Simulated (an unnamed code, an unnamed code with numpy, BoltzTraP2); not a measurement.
# SrCaTe2 (invented, CuAu-ordered zincblende type): band edges, effective masses and transport, part 2 of 3

How do electrons and holes move in SrCaTe2 (invented, CuAu-ordered zincblende type)? Find the band edges, their curvature and the transport coefficients against doping.

unnamed code; DFT PBE, scalar-relativistic, plane waves, PAW.

So far, gap on the ground-state mesh (eV): step 2 (a first look on a coarse mesh) 2.58; step 3 (relaxing cell and atoms, smearing width 0.02 eV) 2.76. The relaxed cell has a = 5.154, c = 7.276 Å (conventional setting).

## Step 5: Tighter thresholds

The runs that follow take small differences, which need a base closer to rest than an ordinary relaxation gives.

File input.yaml:

```yaml
crystal:
  lattice:
    - [5.1538828865, 0.0, 0.0]
    - [0.0, 5.1538828865, 0.0]
    - [0.0, 0.0, 7.2760965481]
  atoms:
    - { symbol: Ca, position: [0.0, 0.0, 0.0] }
    - { symbol: Sr, position: [0.5, 0.5, 0.5] }
    - { symbol: Te, position: [0.0, 0.5, 0.2333782353] }
    - { symbol: Te, position: [0.5, 0.0, 0.7666217647] }
kpoints:
  mp_grid: { grid: [6, 6, 4] }
hamiltonian:
  xc: pbe
scf:
  occupations: { method: fixed }
output:
  forces: true
  stress: true
  eigenvalues: true
relax:
  adjacent_minimum: "off"
  f_tol: 0.001
  max_steps: 60
  cell: { stress_tol: 0.01 }
```

The run is started by

```console
$ dft run input.yaml --threads 2 --pin off --max-ram 5120MiB --backend cpu --events-out ev --progress --plain --runs-dir out
```

Numbers of over 12 decimals in the logs are rounded to 6 here.

Output:

```text
[...]
Crystal: 4 atoms, lattice volume = 193.271 Å³
Basis set: ecut = 420 eV, 3777 PW (Γ), exchange–correlation on 72×72×100 points (8 copies of the dense FFT grid, shifted against one another)
Bands: 32, of which v1, the nominal top of the filled ones, is band 26 counted from 1 (25 counted from 0)
Symmetry: 8 space group operations
[...]
--- Relaxed structure (2 steps of the walk, 2 accepted, 1 SCFs on fresh bases) ---
[...]
cell:  # Å, volume = 193.2041 Å³
    - [5.153817, 0.0, 0]
    - [0.0, 5.153817, 0.0]
    - [0, 0.0, 7.273749]
  atoms:
    - { symbol: Ca, position: [0, 0.0, 0.0] }
    - { symbol: Sr, position: [0.5, 0.5, 0.5] }
    - { symbol: Te, position: [0, 0.5, 0.233416] }
    - { symbol: Te, position: [0.5, 0.0, 0.766584] }
[key lines of the parts left out:]
SCF converged after 8 iterations
Free energy (F): -19326.758246 eV
Fermi energy:    3.019479 eV
P = ⅓ Tr σ = 0.0002 GPa (0.002 kbar)
```

Run time: 27 s. Hardware: 2 threads of Intel Xeon Platinum 8488C (Sapphire Rapids), shared host; peak memory 0.55 GiB.

Little changed from the start: no atom moved by 0.005 Å and no cell edge by 0.1 %.

This step gave:

- pressure: 1.99e-4 GPa
- volume per atom: 48.30 Å³
- gap on the ground-state mesh: 2.761 eV
- direct gap on the ground-state mesh: 2.885 eV

## Step 6: Bands over the whole zone

Transport needs the bands over the whole zone. They are solved at fixed density on 12×12×8 points, with empty bands.

File input.yaml:

```yaml
crystal:
  lattice:
    - [5.1538173136, 0.0, 0.0]
    - [0.0, 5.1538173136, 0.0]
    - [0.0, 0.0, 7.2737488473]
  atoms:
    - { symbol: Ca, position: [0.0, 0.0, 0.0] }
    - { symbol: Sr, position: [0.5, 0.5, 0.5] }
    - { symbol: Te, position: [0.0, 0.5, 0.2334156203] }
    - { symbol: Te, position: [0.5, 0.0, 0.7665843797] }
kpoints:
  mp_grid: { grid: [6, 6, 4] }
  band_path:
    path:
      - [[0.0, 0.0, 0.0], [0.0, 0.5, 0.0], [0.5, 0.5, 0.0], [0.0, 0.0, 0.0], [0.0, 0.0, 0.5], [0.0, 0.5, 0.5], [0.5, 0.5, 0.5], [0.0, 0.0, 0.5]]
      - [[0.0, 0.5, 0.0], [0.0, 0.5, 0.5]]
      - [[0.5, 0.5, 0.0], [0.5, 0.5, 0.5]]
    npoints: 8
hamiltonian:
  xc: pbe
scf:
  occupations: { method: gaussian, width: 0.01 }
  n_extra_bands: 10
output:
  eigenvalues: true
  boltztrap: { nscf_kmesh: [12, 12, 8] }
checkpoint:
  read: start.run
  write: ck
  compress: false
  write_wavefunctions: false
  write_every: 100000
```

Output:

```text
Warning: checkpoint.read: basis.xc_grid differs: saved 2, current 1 (points along each axis for each point of the dense box; where the key is left out runs that use forces, runs that use the stress, dielectric runs by a finite field, finite-displacement phonons, runs of phonons.displacement_patterns under a GGA or a meta-GGA, phonons by method: dfpt, dielectric runs by the response, runs on support functions, runs on [...]
[...]
Crystal: 4 atoms, lattice volume = 193.204 Å³
Basis set: ecut = 420 eV, 3777 PW (Γ)
Bands: 36, of which v1, the nominal top of the filled ones, is band 26 counted from 1 (25 counted from 0)
Symmetry: 8 space group operations
[...]
k-points: 30 of 144 (time reversal used)
[...]
SCF iter   3: F=-19326.758313 eV  HF=-19326.758313 eV  |F-HF|=1.79e-9  |Δ(HF+E_count)|=  4.87e-10  Δρ=5.41e-7  dr2=8.80e-10  ethr=4.85e-12  ⟨swp⟩=1.6  Hψ=2518  notcnv=0
SCF 1 converged in 3 iterations: F = -19326.758313 eV  dr2 = 8.80e-10
[...]
NSCF: frozen V_eff on 75 k-points
[...]
SCF converged after 3 iterations
Free energy (F): -19326.758313 eV
[...]
Internal energy: -19326.758313 eV  (E = F + TS)
E sigma→0 (E₀):  -19326.758313 eV
Fermi energy:    4.399803 eV
[...]
--- Band table (eV; the first three rows and the last of 30) ---
  k-point 0: bands = [... 22 lower, 2.7509, 2.8182, 2.8949, 2.8949, 5.7801, 6.0148, 7.0722, 7.5112, ... 6 higher]
  k-point 1: bands = [... 22 lower, 2.7238, 2.7238, 2.9167, 2.9167, 6.1502, 6.3459, 7.2965, 7.4412, ... 6 higher]
  k-point 2: bands = [... 22 lower, 2.7019, 2.7019, 2.9332, 2.9332, 6.5300, 6.7115, 7.4103, 7.6299, ... 6 higher]
  k-point 29: bands = [... 22 lower, 2.3399, 2.3407, 2.7947, 2.7947, 6.2383, 6.2383, 7.0540, 7.4996, ... 6 higher]
```

It took 42 s on 2 threads; peak memory 0.77 GiB; 83 s of CPU time.

This step gave:

| Quantity | Value |
| --- | --- |
| free energy | -19326.7583 eV |

The electronic bands at the labelled points (eV, zero at the Fermi level of the run; v1 is the highest filled band, c1 the lowest empty one):

```csv
point,v4,v3,v2,v1,c1,c2,c3,c4
Γ,-1.65,-1.58,-1.50,-1.50,1.38,1.61,2.67,3.11
halfway,-1.91,-1.62,-1.59,-1.47,1.87,2.28,2.89,2.90
X,-1.90,-1.82,-1.59,-1.44,2.57,2.65,2.85,2.93
halfway,-1.76,-1.74,-1.65,-1.42,1.90,2.00,2.70,3.07
M,-1.70,-1.56,-1.56,-1.38,1.64,1.64,2.44,2.85
halfway,-2.12,-1.74,-1.57,-1.44,1.83,2.21,2.77,3.34
Γ,-1.65,-1.58,-1.50,-1.50,1.38,1.61,2.67,3.11
halfway,-1.68,-1.68,-1.48,-1.48,1.75,1.95,2.90,3.04
Z,-1.70,-1.70,-1.47,-1.47,2.13,2.31,3.01,3.23
halfway,-1.68,-1.65,-1.52,-1.46,2.54,2.71,2.89,3.18
R,-1.60,-1.57,-1.46,-1.45,2.63,2.93,3.09,3.19
halfway,-1.96,-1.79,-1.57,-1.48,2.28,2.33,2.81,3.09
A,-2.06,-2.06,-1.60,-1.60,1.84,1.84,2.65,3.10
halfway,-1.95,-1.84,-1.49,-1.48,2.61,2.67,2.79,2.98
Z,-1.70,-1.70,-1.47,-1.47,2.13,2.31,3.01,3.23
jump to X,-1.90,-1.82,-1.59,-1.44,2.57,2.65,2.85,2.93
halfway,-1.69,-1.62,-1.60,-1.45,2.62,2.80,2.99,3.06
R,-1.60,-1.57,-1.46,-1.45,2.63,2.93,3.09,3.19
jump to M,-1.70,-1.56,-1.56,-1.38,1.64,1.64,2.44,2.85
halfway,-1.89,-1.60,-1.58,-1.58,1.74,1.74,2.55,2.97
A,-2.06,-2.06,-1.60,-1.60,1.84,1.84,2.65,3.10
```

The path shows an indirect gap of 2.76 eV (valence top at M, conduction bottom at Γ). The least direct gap is 2.88 eV.

## Step 7: Curvature at the band edges

Central differences along 13 directions give the curvature at each extremum. Two step lengths are used, which the caption names.

input.yaml, the sections that differ from step 6:

```yaml
kpoints:
  mp_grid: { grid: [6, 6, 4] }
output:
  eigenvalues: true
  eigenstates:
    kpoints:
      - [0.0, 0.0, 0.0]
      - [0.006562044, 0.0, 0.0]
      - [0.0, 0.006562044, 0.0]
      - [0.0, 0.0, 0.009261225]
      - [0.004640066, 0.004640066, 0.0]
      - [0.004640066, -0.004640066, 0.0]
      - [0.004640066, 0.0, 0.006548675]
      - [0.004640066, 0.0, -0.006548675]
      [... 204 more points cut here ...]
# crystal, hamiltonian, scf, checkpoint: as in step 6
```

Output:

```text
[...]
Crystal: 4 atoms, lattice volume = 193.204 Å³
Basis set: ecut = 420 eV, 3777 PW (Γ)
Bands: 36, of which v1, the nominal top of the filled ones, is band 26 counted from 1 (25 counted from 0)
Symmetry: 8 space group operations
[...]
k-points: 30 of 144 (time reversal used)
[...]
SCF iter   3: F=-19326.758313 eV  HF=-19326.758313 eV  |F-HF|=1.79e-9  |Δ(HF+E_count)|=  4.87e-10  Δρ=5.41e-7  dr2=8.80e-10  ethr=4.85e-12  ⟨swp⟩=1.6  Hψ=2518  notcnv=0
SCF 1 converged in 3 iterations: F = -19326.758313 eV  dr2 = 8.80e-10
[...]
SCF converged after 3 iterations
Free energy (F): -19326.758313 eV
[...]
Internal energy: -19326.758313 eV  (E = F + TS)
E sigma→0 (E₀):  -19326.758313 eV
Fermi energy:    4.399803 eV
[...]
--- Band table (eV; the first three rows and the last of 30) ---
  k-point 0: bands = [... 22 lower, 2.7509, 2.8182, 2.8949, 2.8949, 5.7801, 6.0148, 7.0722, 7.5112, ... 6 higher]
  k-point 1: bands = [... 22 lower, 2.7238, 2.7238, 2.9167, 2.9167, 6.1502, 6.3459, 7.2965, 7.4412, ... 6 higher]
  k-point 2: bands = [... 22 lower, 2.7019, 2.7019, 2.9332, 2.9332, 6.5300, 6.7115, 7.4103, 7.6299, ... 6 higher]
  k-point 29: bands = [... 22 lower, 2.3399, 2.3407, 2.7947, 2.7947, 6.2383, 6.2383, 7.0540, 7.4996, ... 6 higher]
```

The job ended after 47 s (2 threads; peak memory 0.94 GiB; 94 s of CPU time).

Numbers from this step:

| Property | Result |
| --- | --- |
| gap | 2.761 eV |
| least direct gap at the extrema | 2.885 eV |

Principal masses from central differences at 0.008 and 0.03 1/Å; none where several bands meet, where no mass tensor could be fitted or where the gap at the point is too small for a parabola. Band extrema:

```csv
band,point,k1,k2,k3,valleys in the zone,degeneracy,E - E_VBM (eV),direct gap there (eV),m1 (m_e),m2 (m_e),m3 (m_e),DOS mass of one valley (m_e),conductivity mass (m_e),non-parabolicity (1/eV)
conduction,Γ,0,0,0,1,1,2.761,2.885,0.295,0.295,0.303,0.298,0.298,-
conduction,M,-0.5,-0.5,0,1,2,3.018,3.018,-,-,-,-,-,-
valence,M,-0.5,-0.5,0,1,1,0,3.018,0.722,8.96,8.96,3.87,1.86,-
valence,X,0,-0.5,0,2,1,-0.061,4.013,8.89,13.5,42.4,17.2,14.3,-
```

Cartesian directions of the cell. Directional masses, by row:

```csv
band,point,branch from the edge,offset from the edge (eV),m along 100 (m_e),m along 010 (m_e),m along 001 (m_e),m along 110 (m_e),m along 101 (m_e),m along 011 (m_e),m along 111 (m_e)
conduction,Γ,1,0,0.295,0.295,0.303,0.295,0.299,0.299,0.298
conduction,M,1,0,2.15,2.15,1.49,1.47,1.75,1.75,1.47
conduction,M,2,0,0.957,0.957,1.49,1.22,1.16,1.16,1.29
valence,M,1,0,8.69,8.69,0.718,8.79,1.34,1.34,1.87
valence,X,1,0,42.8,8.89,13.4,14.6,20.4,10.7,14.3
```

The band alignment (eV, zero at the valence-band maximum):

```csv
,energy (eV)
conduction Γ,2.76
conduction M,3.02
conduction M,3.02
valence M,0.00
valence X,-0.06
```

The refined gap is 2.761 eV, within a few meV of the value on the ground-state mesh. Spin–orbit coupling is left out, and with these heavy atoms it can move the edges and change the masses.

## Step 8: Boltzmann transport at constant relaxation time

The bands are interpolated by star functions and summed on a fine mesh. With rigid bands and one relaxation time τ, the Seebeck coefficient is free of τ and the conductivities scale with it.

This step: DFT PBE, scalar-relativistic, plane waves, PAW (unnamed code with numpy post-processing).

This step gave:

```yaml
hole_density_of_states_mass_at_300_k: 8.99 m_e, all valleys
electron_density_of_states_mass_at_300_k: 0.272 m_e, all valleys; rough where light
gap_used: 2.761 eV
```

Rigid bands, constant relaxation time; rows that the mesh does not resolve are left out; y agrees with x. Transport, by row, the first 40 of 48 rows:

```csv
T (K),"doping (cm^-3, + holes)",mu - E_VBM (eV),S x (uV/K),S z (uV/K),sigma/tau x (1/(Ω m s)),sigma/tau z (1/(Ω m s)),kappa_e/tau x (W/(m K s)),kappa_e/tau z (W/(m K s)),S² sigma/tau x (W/(m K² s)),S² sigma/tau z (W/(m K² s)),"R_H, B along z (cm³/C)",Lorenz number (1e-8 V²/K²),conductivity mass (m_e),minority/majority carriers,mean S with tau ~ 1/DOS (uV/K)
300,-1.00e21,3.118,-70,-69.6,2.81e19,2.98e19,2.05e14,2.16e14,1.38e11,1.45e11,-0.00756,2.43,0.983,2.80e-53,-14.9
300,-3.00e20,3.032,-86.9,-91.6,1.09e19,1.14e19,9.33e13,9.45e13,8.26e10,9.59e10,-0.0243,2.81,0.761,2.60e-51,65.3
300,-1.00e20,2.965,-67.6,-77.6,5.60e18,5.39e18,5.09e13,5.04e13,2.56e10,3.24e10,-0.0688,3.06,0.51,1.10e-49,37
300,-3.00e19,2.874,-83.4,-85.3,2.52e18,2.29e18,1.72e13,1.64e13,1.75e10,1.67e10,-0.209,2.31,0.346,1.20e-47,-33.7
300,-1.00e19,2.81,-144.7,-143.9,9.50e17,8.70e17,5.70e12,5.33e12,1.99e10,1.80e10,-0.62,2.01,0.305,4.20e-46,-96.9
300,-3.00e18,2.764,-234,-232.3,2.97e17,2.74e17,1.66e12,1.55e12,1.63e10,1.48e10,-2.06,1.87,0.292,8.50e-45,-183.1
300,-1.00e18,2.73,-324.1,-322.2,1.00e17,9.28e16,5.48e11,5.11e11,1.05e10,9.63e9,-6.2,1.83,0.288,9.20e-44,-271.1
300,-1.00e17,2.669,-520.4,-518.4,1.01e16,9.34e15,5.45e10,5.08e10,2.73e9,2.51e9,-62,1.81,0.287,1.00e-41,-466.2
300,1.00e17,0.228,1015,934.1,1.46e14,5.81e14,8.09e8,2.31e9,1.51e8,5.07e8,-30,1.5,9.68,1.00e-41,858.9
300,1.00e18,0.1685,816.7,735.7,1.46e15,5.81e15,8.09e9,2.31e10,9.75e8,3.14e9,-3.01,1.5,9.68,1.00e-43,660.5
300,3.00e18,0.1401,722,641.1,4.38e15,1.74e16,2.43e10,6.94e10,2.29e9,7.16e9,-1.01,1.5,9.69,1.10e-44,565.8
300,1.00e19,0.1089,618.5,537.6,1.46e16,5.79e16,8.07e10,2.31e11,5.58e9,1.67e10,-0.305,1.5,9.71,1.00e-45,462.3
300,3.00e19,0.0804,524.4,443.6,4.37e16,1.72e17,2.41e11,6.89e11,1.20e10,3.39e10,-0.105,1.5,9.77,1.10e-46,368.2
300,1.00e20,0.0488,422.6,342,1.44e17,5.57e17,7.90e11,2.26e12,2.58e10,6.52e10,-0.0344,1.51,9.99,9.80e-48,266.4
300,3.00e20,0.0192,332.7,253.2,4.24e17,1.55e18,2.27e12,6.46e12,4.69e10,9.92e10,-0.0142,1.53,10.6,1.00e-48,177.1
300,1.00e21,-0.0156,240.7,165.9,1.34e18,4.16e18,6.73e12,1.89e13,7.74e10,1.15e11,-0.00667,1.58,12.4,8.20e-50,91.9
600,-1.00e21,3.097,-123.6,-124.1,2.76e19,2.92e19,3.88e14,4.02e14,4.23e11,4.49e11,-0.00756,2.33,1,2.70e-26,12.6
600,-3.00e20,2.992,-154.7,-161.3,1.04e19,1.07e19,1.88e14,1.87e14,2.49e11,2.79e11,-0.0263,2.97,0.804,6.90e-25,38.5
600,-1.00e20,2.909,-166.3,-177.6,4.68e18,4.59e18,9.41e13,9.35e13,1.30e11,1.45e11,-0.0791,3.36,0.606,1.00e-23,-15.1
600,-3.00e19,2.822,-204.8,-214.3,1.84e18,1.74e18,3.40e13,3.42e13,7.70e10,7.97e10,-0.25,3.15,0.469,1.80e-22,-92.6
600,-1.00e19,2.752,-273.1,-280.5,6.87e17,6.44e17,1.17e13,1.19e13,5.12e10,5.07e10,-0.728,2.92,0.419,2.10e-21,-174.5
600,-3.00e18,2.684,-366.5,-373,2.16e17,2.02e17,3.54e12,3.58e12,2.90e10,2.81e10,-2.39,2.81,0.4,2.60e-20,-272.6
600,-1.00e18,2.626,-458.2,-464.4,7.29e16,6.82e16,1.18e12,1.19e12,1.53e10,1.47e10,-7.15,2.77,0.395,2.50e-19,-365.5
600,-1.00e17,2.506,-655.2,-661.3,7.33e15,6.86e15,1.18e11,1.20e11,3.15e9,3.00e9,-71.4,2.76,0.393,2.50e-17,-563
600,1.00e17,0.5294,1114,1045,1.23e14,2.71e14,1.44e9,2.18e9,1.52e8,2.96e8,-28.9,1.63,16.4,2.50e-17,1011
600,1.00e18,0.4103,915.7,846.5,1.23e15,2.71e15,1.44e10,2.18e10,1.03e9,1.94e9,-2.89,1.63,16.4,2.50e-19,812.4
600,3.00e18,0.3535,821,751.9,3.68e15,8.13e15,4.33e10,6.53e10,2.48e9,4.59e9,-0.963,1.63,16.4,2.80e-20,717.7
600,1.00e19,0.2912,717.3,648.2,1.22e16,2.71e16,1.44e11,2.18e11,6.30e9,1.14e10,-0.289,1.63,16.4,2.50e-21,614.1
600,3.00e19,0.2343,622.7,553.6,3.68e16,8.11e16,4.33e11,6.52e11,1.42e10,2.48e10,-0.0963,1.64,16.4,2.80e-22,519.7
600,1.00e20,0.1718,519.2,450.3,1.22e17,2.68e17,1.44e12,2.17e12,3.30e10,5.44e10,-0.0288,1.64,16.5,2.50e-23,417.1
600,3.00e20,0.1141,425.1,356.9,3.66e17,7.90e17,4.33e12,6.46e12,6.61e10,1.01e11,-0.00956,1.66,16.7,2.70e-24,325.7
600,1.00e21,0.0487,323.4,257.3,1.21e18,2.48e18,1.45e13,2.10e13,1.26e11,1.64e11,-0.00273,1.71,17.3,2.30e-25,233.3
900,-1.00e21,3.066,-160.8,-161.6,2.68e19,2.82e19,5.12e14,5.24e14,6.94e11,7.36e11,-0.00756,2.1,1.03,3.50e-17,4.8
900,-3.00e20,2.937,-213.9,-219.7,9.58e18,9.85e18,2.32e14,2.30e14,4.39e11,4.75e11,-0.0273,2.66,0.874,6.20e-16,-13.8
900,-1.00e20,2.835,-261.2,-270.5,3.79e18,3.80e18,1.05e14,1.04e14,2.59e11,2.78e11,-0.0854,3.07,0.743,7.00e-15,-79.4
900,-3.00e19,2.731,-332.6,-343.1,1.29e18,1.27e18,3.72e13,3.69e13,1.42e11,1.49e11,-0.288,3.22,0.661,8.80e-14,-167.7
900,-1.00e19,2.642,-414.7,-425.2,4.50e17,4.41e17,1.31e13,1.31e13,7.74e10,7.97e10,-0.862,3.25,0.63,8.40e-13,-256.5
900,-3.00e18,2.547,-513.5,-524,1.38e17,1.35e17,4.01e12,4.00e12,3.63e10,3.70e10,-2.87,3.26,0.618,9.50e-12,-358
900,-1.00e18,2.461,-606.7,-617.2,4.62e16,4.51e16,1.35e12,1.34e12,1.70e10,1.72e10,-8.61,3.26,0.615,8.60e-11,-452
900,-1.00e17,2.282,-804.4,-815,4.63e15,4.52e15,1.35e11,1.35e11,3.00e9,3.00e9,-86.1,3.26,0.613,8.60e-9,-650.1
```

Mean of the diagonal. Table of Seebeck coefficient by p-type doping:

```csv
p-type doping (cm^-3),300 K (μV/K),600 K (μV/K),900 K (μV/K)
1.0e17,988,1091,1144
1.0e18,790,893,945
3.0e18,695,798,851
1.0e19,592,694,747
3.0e19,498,600,652
1.0e20,396,496,549
3.0e20,306,402,454
1.0e21,216,301,352
```

The density of states has structure finer than the step of the table below, so its rows give means over 0.1 eV, whole bins alone (the curve runs from -1.5 to 4.26 eV). Peaks (eV: height): -1.08: 11.9, -0.20: 27.0, -0.08: 39.7, 4.18: 11.9.

The density of states by energy, zero at the valence-band maximum; means over each step:

energy (eV), density of states (states/eV/cell) and a bar:
```
     -1.4        0.1 
     -1.3        1.3 ##
     -1.2        6.5 ########
     -1.1       11.1 ##############
     -1.0       10.0 #############
     -0.9        5.6 #######
     -0.8        2.8 ####
     -0.7        4.0 #####
     -0.6        5.1 #######
     -0.5        6.2 ########
     -0.4        9.2 ############
     -0.3       15.4 ####################
     -0.2       17.7 #######################
     -0.1       23.0 ##############################
      0.0        2.1 ###
      0.1        0.0 
      0.2        0.0 
      0.3        0.0 
      0.4        0.0 
      0.5        0.0 
      0.6        0.0 
      0.7        0.0 
      0.8        0.0 
      0.9        0.0 
      1.0        0.0 
      1.1        0.0 
      1.2        0.0 
      1.3        0.0 
      1.4        0.0 
      1.5        0.0 
      1.6        0.0 
      1.7        0.0 
      1.8        0.0 
      1.9        0.0 
      2.0        0.0 
      2.1        0.0 
      2.2        0.0 
      2.3        0.0 
      2.4        0.0 
      2.5        0.0 
      2.6        0.0 
      2.7        0.0 
      2.8        0.0 
      2.9        0.1 
      3.0        0.5 #
      3.1        1.9 ##
      3.2        3.4 ####
      3.3        3.9 #####
      3.4        3.7 #####
      3.5        3.6 #####
      3.6        3.5 #####
      3.7        3.6 #####
      3.8        3.7 #####
      3.9        4.0 #####
      4.0        4.9 ######
      4.1        7.5 ##########
      4.2       10.2 #############
```

Settings: bands on 12×12×8 points, 928 star functions (5 a point), sums on 70×70×50; no shift of the gap.

The thermal density-of-states mass of electrons, 0.27 mₑ, agrees with 0.30 mₑ from the curvature and the valley count.

(Continued in part 3 of 3.)

[Launcher and loader lines and one remark on files are left out of these logs.]

[Logs are printed without paths, hosts, clocks, repeated set-up lines and the standing remarks that a program may print on its own settings, such as how far it seeks lower states.]

[Hosts, paths, dates, database ids (printed as entryN), source tags and the programs' standing remarks are cut or masked in the printed files.]
